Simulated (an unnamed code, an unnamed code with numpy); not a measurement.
## RbCuBr2 (invented, CuAu-ordered zincblende type): pressure against V/V0, fitted and tested on a withheld row

System: RbCuBr2 (invented, CuAu-ordered zincblende type), 1 Rb, 1 Cu and 2 Br in the cell, space group P-4m2. Cell as run: a = 4.393, b = 4.393, c = 7.002 Å, angles 90.0, 90.0, 90.0°, 4 atoms. From the study “RbCuBr2 (invented, CuAu-ordered zincblende type): band edges against volume”.

Method: DFT PBEsol, scalar-relativistic, plane waves, PAW (unnamed code). Settings shared by all rows: cutoff 420 eV, 6×6×4 k-mesh. A parabola through the 4 points from -1.1 to 0.7 GPa with the conduction minimum at Γ gives a gap of 1.08 eV and a slope of 49 meV/GPa at zero pressure. Semilocal functionals usually give gaps that are too small, and light masses that are too light along with them. Spin–orbit coupling is left out, which can shift and split bands of the heavier elements. The structure was built on a prototype and is not known to exist; its stability against other structures was not tested.

Results; the value marked ? is withheld:

| V/V0 | pressure (GPa) |
| --- | --- |
| 0.85 | 4.41 |
| 0.9 | 2.64 |
| 0.94 | 1.45 |
| 0.97 | ? |
| 1 | 0.00 |
| 1.03 | -0.60 |
| 1.06 | -1.11 |

Choose a law, fit it, and give the withheld pressure (V/V0 = 0.97).

**Law.** The bulk modulus is B = −dP/d ln V, and it changes with volume, so the pressure is fitted as a parabola in u = ln(V/0.97). In symbols, P = c0 + c1 u + c2 u², with pressure in GPa.

**Fit.** Least squares on 6 rows gives c0 = 0.67826, c1 = -23.4285 and c2 = 36.6125.

| V/V0 | u | computed | fit | computed − fit |
| --- | --- | --- | --- | --- |
| 0.85 | -0.13206 | 4.41 | 4.411 | -0.001 |
| 0.9 | -0.074901 | 2.64 | 2.638 | 0.002 |
| 0.94 | -0.031416 | 1.45 | 1.450 | 0.000 |
| 1 | 0.030459 | 0.00 | -0.001 | 0.001 |
| 1.03 | 0.060018 | -0.60 | -0.596 | -0.004 |
| 1.06 | 0.088728 | -1.11 | -1.112 | 0.002 |

At V = 0.97, where u = 0, the slope gives B = −dP/d ln V = 23.4 GPa. The fit crosses zero pressure at u = 0.0304, V = 0.9999.

**Prediction.** At V/V0 = 0.97, u = 0, so the law predicts 0.678 GPa. The computed value is 0.68 GPa, within one unit of its last digit of the prediction. The row lies between fitted rows, so this is an interpolation. The miss is of the size of the rounding of the printed values.

Wall times in the study that this comes from, which may hold more runs than are used here (unnamed code, PBEsol, RbCuBr2, 4 atoms, cutoff 420 eV), all on 4 threads of Intel Xeon 6975P-C (Granite Rapids), shared host:

| run | k-mesh | dense mesh | runs | wall time |
| --- | --- | --- | --- | --- |
| SCF | 4×4×4 | – | 1 | 1.7 s |
| cell relaxation | 4×4×4 | – | 1 | 7.4 s |
| cell relaxation | 6×6×4 | – | 8 | 4.7 to 13 s each |
| SCF, dense-mesh levels and bands, from a saved state | 6×6×4 | 10×10×6 | 7 | 4.6 to 5.3 s each |
| SCF and states at listed k-points, from a saved state | 6×6×4 | – | 17 | 1.8 to 6.1 s each |

[Hosts, paths, dates, database ids (printed as entryN), source tags and the programs' standing remarks are cut or masked in the printed files.]
